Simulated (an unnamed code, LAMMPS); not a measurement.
# A ladder of settings on Mg2+ BF4- in dimethyl sulfoxide and 1,3-dioxolane at 400 K (73 atoms), part 3 of 4

Aim: see how far forces, energy, pressure and gap of Mg2+ BF4- in dimethyl sulfoxide and 1,3-dioxolane at 400 K (73 atoms) move when the settings change, and what each change costs. A setting counts as converged where the r.m.s. difference of forces stays under 1 % of the r.m.s. force.

unnamed code; Kohn-Sham DFT, PBE+D4, PAW (set soft_2), plane waves.

The cell: 11 C, 6 O, 30 H, 4 S, 4 B, 16 F and 2 Mg. The network of contacts between molecules at the start is that of the classical potential that made the cell. The density was typed from a rule of thumb and may lie off the real one at this temperature. Only the Γ point is sampled in the main run, in a cell whose shortest periodic width is 9 Å.

So far. Step 7 (Functional BLYP+D4): Forces differ from the reference by 140 meV/Å r.m.s., 15 % of their size; the pressure by +0.29 GPa and the gap by +0.068 eV. Step 8 (Functional HSE06+D4): Forces differ from the reference by 258 meV/Å r.m.s., 28 % of their size; the pressure by -2.7 GPa and the gap by +1.7 eV. It took 75 s and 17 cycles; the reference's time can't be set against it, since the two runs asked for unlike analyses.

### 9. Accuracy high

The program's preset is set to high. The cutoff stays at 420 eV, so this doesn't test the plane-wave basis.

This step: Kohn-Sham DFT, PBE+D4, PAW (set soft_2), plane waves (unnamed code).

Contents of input.yaml:

```yaml
crystal:
  lattice:
    - [9.47375, 0.0, 0.0]
    - [0.0, 9.47375, 0.0]
    - [0.0, 0.0, 9.47375]
  atoms:
    [... the 73 atom lines of step 3 ...]
kpoints:
  mp_grid: { grid: [1, 1, 1] }
hamiltonian:
  xc: pbe
  dispersion: d4
scf:
  occupations: { method: fixed }
output:
  forces: true
  stress: true
  populations: true
  dos:
    method: { smearing: { sigma: 0.15 } }
    de: 0.1
    projected: { site_lists: { B: [B], C: [C], F: [F], H: [H], Mg: [Mg] } }
  eigenvalues: true
accuracy: high
```

On the command line:

```sh
$ dft run input.yaml --threads 4 --pin off --max-ram 8192MiB --backend cpu --events-out ev --progress --plain --runs-dir out
```

Numbers of over 12 decimals in the logs are rounded to 6 here.

The log of the run:

```text
[...]
Crystal: 73 atoms, lattice volume = 850.287 Å³
Basis set: ecut = 420 eV, 16663 PW (Γ), exchange–correlation on 144×144×144 points (8 copies of the dense FFT grid, shifted against one another)
Bands: 212, of which v1, the nominal top of the filled ones, is band 139 counted from 1 (138 counted from 0)
Symmetry: 1 space group operations
[...]
k-points: 1
[...]
SCF iter   1: F=—  HF=-27676.721436 eV  |F-HF|=—  |Δ(HF+E_count)|=         —  Δρ=6.33e-3  dr2=4.94e-1  ethr=1.77e-3  ⟨swp⟩=5.0  Hψ=770  notcnv=0  defer=71
[...]
SCF iter  12: F=—  HF=-27676.577782 eV  |F-HF|=—  |Δ(HF+E_count)|=  2.91e-11  Δρ=3.64e-7  dr2=1.00e-9  ethr=1.00e-12  ⟨swp⟩=5.0  Hψ=748  notcnv=0
SCF iter  13: F=-27676.577782 eV  HF=-27676.577782 eV  |F-HF|=4.73e-11  |Δ(HF+E_count)|=  1.46e-11  Δρ=1.30e-7  dr2=1.34e-10  ethr=1.00e-12  ⟨swp⟩=5.0  Hψ=762  notcnv=0
SCF 1 converged in 13 iterations: F = -27676.577782 eV  dr2 = 1.34e-10
[...]
SCF converged after 13 iterations
Free energy (F): -27676.577782 eV
[...]
Internal energy: -27676.577782 eV  (E = F + TS)
E sigma→0 (E₀):  -27676.577782 eV
Fermi energy:    0.052234 eV
[...]
Σ components = -27676.577782   (vs F -27676.577782, Δ=0.00e0)
--- Forces (eV/Å), atoms counted from 1 ---
  atom   1  C     -0.55109060    -0.36297213     0.91034193
  atom   2  C      1.41652918    -0.04262576     1.63993770
  atom   3  O     -0.40703759     1.32400404     0.37773845
  atom   4  C     -2.26074148    -0.23857156    -0.67612319
[...]
atom  73  Mg    -0.63591270    -0.62814703    -1.72094151
  max |Σ_I F_I| component: 1.73e-5 eV/Å
--- Stress (GPa, compression-positive) ---
        1.236159       0.100463       0.349852
        0.100464       3.555473      -0.551465
        0.349853      -0.551470       1.677694
  P = ⅓ Tr σ = 2.1564 GPa (21.564 kbar)
--- Band table (eV) ---
[...]
--- Löwdin populations: 73 sites ---
  site symbol       q [e]
     0      C      4.0518
     1      C      4.0818
     2      O      6.3884
[...]
72     Mg      8.3546
  spilling = 0.011361 (of n_electrons = 278.000000)
```

Elapsed: 8.3 s, on 4 threads of Intel Xeon 6975P-C (Granite Rapids), shared host; peak memory 1 GiB; 27 s of CPU time.

Forces differ from the reference by 0.015 meV/Å r.m.s., 0.0016 % of their size, well within a tolerance of 1 %.

### 10. Own harder PAW set (1050 eV)

Another set of potentials is tried, to see how much of the result hangs on them. Both sets freeze the same number of core electrons. Besides, the cutoff goes from 420 to 1050 eV.

This step: Kohn-Sham DFT, PBE+D4, PAW (dft set), plane waves (unnamed code).

Edit input.yaml of step 9 so:

```diff
@@ -12,2 +12,3 @@
   dispersion: d4
+  pseudopotentials: { kind: paw, source: dft }
 scf:
@@ -17,3 +18,3 @@
   stress: true
-  populations: true
+  populations: intrinsic
   dos:
@@ -23,2 +24 @@
   eigenvalues: true
-accuracy: high
```

The log of the run:

```text
[...]
Crystal: 73 atoms, lattice volume = 850.287 Å³
Basis set: ecut = 1050 eV, 65699 PW (Γ), exchange–correlation on 240×240×240 points (8 copies of the dense FFT grid, shifted against one another)
Bands: 212, of which v1, the nominal top of the filled ones, is band 139 counted from 1 (138 counted from 0)
Symmetry: 1 space group operations
[...]
k-points: 1
[...]
SCF iter   1: F=—  HF=-27734.046635 eV  |F-HF|=—  |Δ(HF+E_count)|=         —  Δρ=1.26e-1  dr2=1.60e2  ethr=3.10e-3  ⟨swp⟩=6.0  Hψ=900  notcnv=0  defer=71
[...]
SCF iter  12: F=—  HF=-27676.677756 eV  |F-HF|=—  |Δ(HF+E_count)|=   6.18e-7  Δρ=6.92e-6  dr2=3.45e-7  ethr=4.71e-10  ⟨swp⟩=2.0  Hψ=275  notcnv=0  defer=71
SCF iter  13: F=-27676.677756 eV  HF=-27676.677756 eV  |F-HF|=4.60e-9  |Δ(HF+E_count)|=   4.73e-8  Δρ=2.32e-6  dr2=4.60e-8  ethr=3.60e-11  ⟨swp⟩=23.0  Hψ=2096  notcnv=0
SCF 1 converged in 13 iterations: F = -27676.677756 eV  dr2 = 4.60e-8
[...]
SCF converged after 13 iterations
Free energy (F): -27676.677756 eV
[...]
Internal energy: -27676.677756 eV  (E = F + TS)
E sigma→0 (E₀):  -27676.677756 eV
Fermi energy:    0.042550 eV
[...]
Σ components = -27676.677756   (vs F -27676.677756, Δ=0.00e0)
--- Forces (eV/Å), atoms counted from 1 ---
  atom   1  C     -0.52926977    -0.36565829     0.94184147
  atom   2  C      1.44734314    -0.03232026     1.66132437
  atom   3  O     -0.40267543     1.29707439     0.35828087
  atom   4  C     -2.29061370    -0.23189153    -0.70336291
[...]
atom  73  Mg    -0.63564216    -0.62817918    -1.72742934
  max |Σ_I F_I| component: 1.14e-4 eV/Å
--- Stress (GPa, compression-positive) ---
        1.235813       0.094329       0.350941
        0.094329       3.540256      -0.545531
        0.350941      -0.545531       1.667847
  P = ⅓ Tr σ = 2.1480 GPa (21.480 kbar)
--- Band table (eV) ---
[...]
--- intrinsic populations: 73 sites ---
  site symbol       q [e]
     0      C      4.1022
     1      C      4.1294
     2      O      6.4487
[...]
72     Mg      8.3556
  spilling = 0.000000 (of n_electrons = 278.000000)
```

Wall time 34 s (4 threads); peak memory 3.4 GiB; 1.9 min of CPU time.

Keys that differ from the reference: hamiltonian.pseudopotentials.kind = "paw" and hamiltonian.pseudopotentials.source = "dft".

Forces differ from the reference by 7.2 meV/Å r.m.s., 0.77 % of their size. It took 34 s and 13 cycles; the reference's time can't be set against it, since the two runs asked for unlike analyses.

### 11. Cutoff 500 eV

The basis is enlarged, to see how much basis error the reference still holds. It goes from 420 to 500 eV.

This step: Kohn-Sham DFT, PBE+D4, PAW (set soft_2), plane waves (unnamed code).

input.yaml, the sections that differ from step 10:

```yaml
hamiltonian:
  xc: pbe
  dispersion: d4
output:
  forces: true
  stress: true
  populations: true
  dos:
    method: { smearing: { sigma: 0.08 } }
    de: 0.1
    projected: { site_lists: { B: [B], C: [C], F: [F], H: [H], Mg: [Mg] } }
  eigenvalues: true
basis:
  ecutwfc: "500 eV"
# crystal, kpoints, scf: as in step 10
```

The log of the run:

```text
[...]
Crystal: 73 atoms, lattice volume = 850.287 Å³
Basis set: ecut = 500 eV, 21631 PW (Γ), exchange–correlation on 144×144×144 points (8 copies of the dense FFT grid, shifted against one another)
Bands: 212, of which v1, the nominal top of the filled ones, is band 139 counted from 1 (138 counted from 0)
Symmetry: 1 space group operations
[...]
k-points: 1
[...]
SCF iter   1: F=—  HF=-27676.914033 eV  |F-HF|=—  |Δ(HF+E_count)|=         —  Δρ=6.40e-3  dr2=4.95e-1  ethr=1.77e-3  ⟨swp⟩=5.0  Hψ=770  notcnv=0  defer=71
[...]
SCF iter   9: F=—  HF=-27676.770680 eV  |F-HF|=—  |Δ(HF+E_count)|=   1.26e-7  Δρ=6.23e-6  dr2=2.90e-7  ethr=5.72e-10  ⟨swp⟩=2.0  Hψ=263  notcnv=0  defer=69
SCF iter  10: F=-27676.770680 eV  HF=-27676.770680 eV  |F-HF|=6.78e-9  |Δ(HF+E_count)|=   5.89e-9  Δρ=1.79e-6  dr2=2.91e-8  ethr=3.60e-11  ⟨swp⟩=16.0  Hψ=1675  notcnv=0
SCF 1 converged in 10 iterations: F = -27676.770680 eV  dr2 = 2.91e-8
[...]
SCF converged after 10 iterations
Free energy (F): -27676.770680 eV
[...]
Internal energy: -27676.770680 eV  (E = F + TS)
E sigma→0 (E₀):  -27676.770680 eV
Fermi energy:    0.051749 eV
[...]
Σ components = -27676.770680   (vs F -27676.770680, Δ=0.00e0)
--- Forces (eV/Å), atoms counted from 1 ---
  atom   1  C     -0.55511138    -0.36364412     0.92125109
  atom   2  C      1.42763599    -0.04161027     1.63804054
  atom   3  O     -0.40647160     1.32201264     0.37666354
  atom   4  C     -2.26634648    -0.23828111    -0.68414927
[...]
atom  73  Mg    -0.63567794    -0.62774827    -1.72040399
  max |Σ_I F_I| component: 8.56e-5 eV/Å
--- Stress (GPa, compression-positive) ---
        1.227224       0.097400       0.347940
        0.097401       3.541615      -0.549026
        0.347941      -0.549031       1.666393
  P = ⅓ Tr σ = 2.1451 GPa (21.451 kbar)
--- Band table (eV) ---
[...]
--- Löwdin populations: 73 sites ---
  site symbol       q [e]
     0      C      4.0518
     1      C      4.0818
     2      O      6.3878
[...]
72     Mg      8.3549
  spilling = 0.011397 (of n_electrons = 278.000000)
```

Elapsed: 9.2 s, on 4 threads; peak memory 1.2 GiB; 30 s of CPU time.

Forces differ from the reference by 3.3 meV/Å r.m.s., 0.35 % of their size, within a tolerance of 1 %; the energy by -2.6 meV/atom.

### 12. What each setting buys

Each row is set against the plane-wave reference (Kohn-Sham DFT, PBE+D4, PAW (set soft_2), plane waves; r.m.s. force component 0.938 eV/Å). Energies are set beside the reference only for runs with its functional, potentials and electron count. The program adds a Pulay correction for the finite basis to its stress, so pressure follows the cutoff otherwise than in a code without one. Times are for 4 threads of Intel Xeon 6975P-C (Granite Rapids), shared host. The reference's time includes grids, which some other runs skip.

| run | Δ force, r.m.s. (meV/Å) | share of r.m.s. force (%) | Δ energy (meV/atom) | Δ pressure (GPa) | Δ gap (eV) | cycles | time | host memory (GiB) |
| --- | --- | --- | --- | --- | --- | --- | --- | --- |
| reference | - | - | - | - | - | 10 | 7.1 s | 0.97 |
| k-mesh 2×2×2 | 6.33 | 0.675 | -0.0613 | 9.0e-4 | -0.116 | 10 | 36 s | 3.9 |
| dispersion off | 8.73 | 0.930 | - | 0.805 | 0 | 10 | 5.7 s | 0.97 |
| cutoff 300 eV | 81.9 | 8.73 | 212 | 0.437 | -0.0106 | 10 | 4.5 s | 0.73 |
| functional BLYP+D4 | 140 | 14.9 | - | 0.289 | 0.0679 | 11 | 7.3 s | 0.96 |
| functional HSE06+D4 | 258 | 27.5 | - | -2.70 | 1.67 | 17 | 75 s | 1.8 |
| accuracy high | 0.015 | 0.0016 | 0 | 0 | 1.0e-4 | 13 | 8.3 s | 1.0 |
| own harder PAW set (1050 eV) | 7.21 | 0.768 | - | -0.0085 | 0.0015 | 13 | 34 s | 3.4 |
| cutoff 500 eV | 3.28 | 0.350 | -2.64 | -0.0114 | 6.0e-4 | 10 | 9.2 s | 1.2 |

### 13. What the reference run shows

With the settings judged, the reference run is read for its physics.

Neighbours are counted within 1.34 Å (H-C), 1.72 Å (F-B), 2.52 Å (F-Mg), 1.85 Å (C-C), 1.73 Å (C-O), 2.21 Å (C-S), 1.93 Å (O-S), 2.52 Å (O-Mg).

Length of the force by element and coordination:

| element | coordination | atoms | mean length of the force (eV/Å) | spread | least | most |
| --- | --- | --- | --- | --- | --- | --- |
| B | all | 4 | 2.17 | 0.479 | 1.44 | 2.67 |
| C | all | 11 | 1.97 | 0.434 | 1.12 | 2.54 |
| F | all | 16 | 1.70 | 0.596 | 0.641 | 2.86 |
| F | 1 | 10 | 1.63 | 0.395 | 1.21 | 2.63 |
| F | 2 | 6 | 1.81 | 0.817 | 0.641 | 2.86 |
| H | all | 30 | 1.04 | 0.551 | 0.0987 | 2.18 |
| Mg | all | 2 | 1.64 | 0.302 | 1.34 | 1.94 |
| Mg | 5 | 1 | 1.34 | 0 | 1.34 | 1.34 |
| Mg | 6 | 1 | 1.94 | 0 | 1.94 | 1.94 |
| O | all | 6 | 1.45 | 0.610 | 0.799 | 2.70 |
| O | 2 | 5 | 1.45 | 0.669 | 0.799 | 2.70 |
| O | 3 | 1 | 1.44 | 0 | 1.44 | 1.44 |
| S | all | 4 | 1.79 | 0.623 | 1.12 | 2.59 |

Intrinsic-atomic-orbital charges by element and coordination:

| element | coordination | atoms | mean charge (e) | spread | least | most |
| --- | --- | --- | --- | --- | --- | --- |
| B | all | 4 | 0.859 | 0.0031 | 0.856 | 0.864 |
| C | all | 11 | -0.499 | 0.268 | -0.708 | 0.0582 |
| F | all | 16 | -0.439 | 0.031 | -0.487 | -0.361 |
| F | 1 | 10 | -0.429 | 0.0323 | -0.484 | -0.361 |
| F | 2 | 6 | -0.457 | 0.0185 | -0.487 | -0.434 |
| H | all | 30 | 0.199 | 0.0206 | 0.153 | 0.249 |
| Mg | all | 2 | 1.65 | 0.0091 | 1.64 | 1.66 |
| Mg | 5 | 1 | 1.66 | 0 | 1.66 | 1.66 |
| Mg | 6 | 1 | 1.64 | 0 | 1.64 | 1.64 |
| O | all | 6 | -0.799 | 0.263 | -1.02 | -0.418 |
| O | 2 | 5 | -0.871 | 0.227 | -1.02 | -0.418 |
| O | 3 | 1 | -0.438 | 0 | -0.438 | -0.438 |
| S | all | 4 | 1.15 | 0.0413 | 1.10 | 1.22 |

Density of states as counts of states in windows of 1 eV (from the Fermi level), total and the larger projections:

| from (eV) | to (eV) | total | F p | C p | H s |
| --- | --- | --- | --- | --- | --- |
| -10 | -9 | 7.5 | 0.4 | 1.0 | 1.4 |
| -9 | -8 | 6.0 | 4.3 | 0.2 | 0.1 |
| -8 | -7 | 10.3 | 5.2 | 1.7 | 0.6 |
| -7 | -6 | 25.6 | 11.2 | 4.2 | 1.9 |
| -6 | -5 | 26.7 | 8.0 | 7.4 | 3.3 |
| -5 | -4 | 31.9 | 12.7 | 9.4 | 5.2 |
| -4 | -3 | 35.8 | 18.9 | 6.3 | 4.0 |
| -3 | -2 | 26.7 | 21.5 | 1.6 | 0.7 |
| -2 | -1 | 14.6 | 6.4 | 1.6 | 0.5 |
| -1 | 0 | 9.2 | 0.1 | 1.0 | 0.6 |
| 0 | 1 | 0.9 | 0.0 | 0.1 | 0.1 |
| 1 | 4 | 0.0 | 0.0 | 0.0 | 0.0 |
| 4 | 5 | 9.9 | 0.0 | 1.4 | 1.2 |

With fixed occupations the program's Fermi level is the highest filled level; weight inside the gap is the broadening of levels at its edges.

Between -26 and -10 eV lie 67 more states.

The stored curve holds about 262 of the 278 electrons; the rest, give or take the few that broadening carries across the Fermi level, lie in deeper levels below its range.

Not all projections were asked for or kept, so they needn't add up to the total.

The levels nearest the highest filled one (over half full), pooled over k-points and spins:

| level less the highest filled one (eV) | occupation |
| --- | --- |
| -1.02 | 2 |
| -0.894 | 2 |
| -0.684 | 2 |
| -0.229 | 2 |
| -0.103 | 2 |
| 0 | 2 |
| 4.33 | 0 |
| 4.68 | 0 |
| 4.77 | 0 |
| 4.84 | 0 |
| 4.97 | 0 |
| 5.10 | 0 |

Electrostatic potential energy in the bc plane at fractional x = 0.136, with atoms of C and O and H and B and F within 0.2 Å of it. With pseudopotentials it is smooth inside the atoms' cores, unlike the true potential.

Ten even steps from '0' (-40 eV) to '9' (7 eV), each cell a mean:
```
999999999999864225000699999
999999999999972002101799999
999999999999973003767999999
999999999999987557899999999
999999999999997789999999999
999998899999999999999999999
999985578999999999999999999
999984368999999999899999999
999986578999999998358999999
988888889999998865148999999
887767889999998400489999999
876435789999998300389999999
886324789999998633689999999
987656546999998777899999999
998887202899986777899999999
999998424899830167899999999
999999988888710058899999999
999999988777842478999999999
999999987446888999999999999
999999987556899999999999999
999999988778889999999999999
999999999888623799999999999
999999999998200499999999999
999999999999400488635899999
```
Columns run along b (9.5 Å; values clipped at the 3rd and 97th percentile), rows up along c (9.5 Å). Atoms in or near the plane, at fractional coordinates: C at (0.62, 0.52), O at (0.53, 0.31), H at (0.69, 0.61), B at (0.58, 0.92), F at (0.72, 0.96), F at (0.50, 0.04).

Valence density in the bc plane at fractional x = 0.136, with atoms of C and O and H and B and F within 0.2 Å of it. It is the smooth field of the valence electrons, not physical close to the nuclei.

Ten steps, logarithmic in the rise over the least value, from '0' (0 e/Å³) to '9' (11 e/Å³), each cell a mean:
```
000000000002355545899520000
000000000000133335798520000
000000000000123434454310000
000000000000134442221100000
000000000000134432000000000
000012221000123321000000000
000135542100011110000000000
000135643210000011210000000
111134543210011223542000001
222233322100123345652000011
233443211000124556542000012
344544321000124566531000001
234544432100013455421000001
123344565310112344310000000
011234787421245443210000000
000124676322478753110000000
000012343212578853110000000
000001122222367642110000000
000000112442233321110000000
000001122332111100000000000
000011222211233210000000000
000112211113577420000000000
000112110014799631232100000
000011100013698633576410000
```
Columns run along b (9.5 Å), rows up along c (9.5 Å). Atoms in or near the plane, at fractional coordinates: C at (0.62, 0.52), O at (0.53, 0.31), H at (0.69, 0.61), B at (0.58, 0.92), F at (0.72, 0.96), F at (0.50, 0.04).

Mean intrinsic-atomic-orbital charges: B +0.86, C -0.50, F -0.44, H +0.20, Mg +1.65, O -0.80 e.

[end of part 3 of 4]

[Logs are printed without paths, hosts, clocks, repeated set-up lines and the standing remarks that a program may print on its own settings, such as how far it seeks lower states.]

[Hosts, paths, dates, database ids (printed as entryN), source tags and the programs' standing remarks are cut or masked in the printed files.]
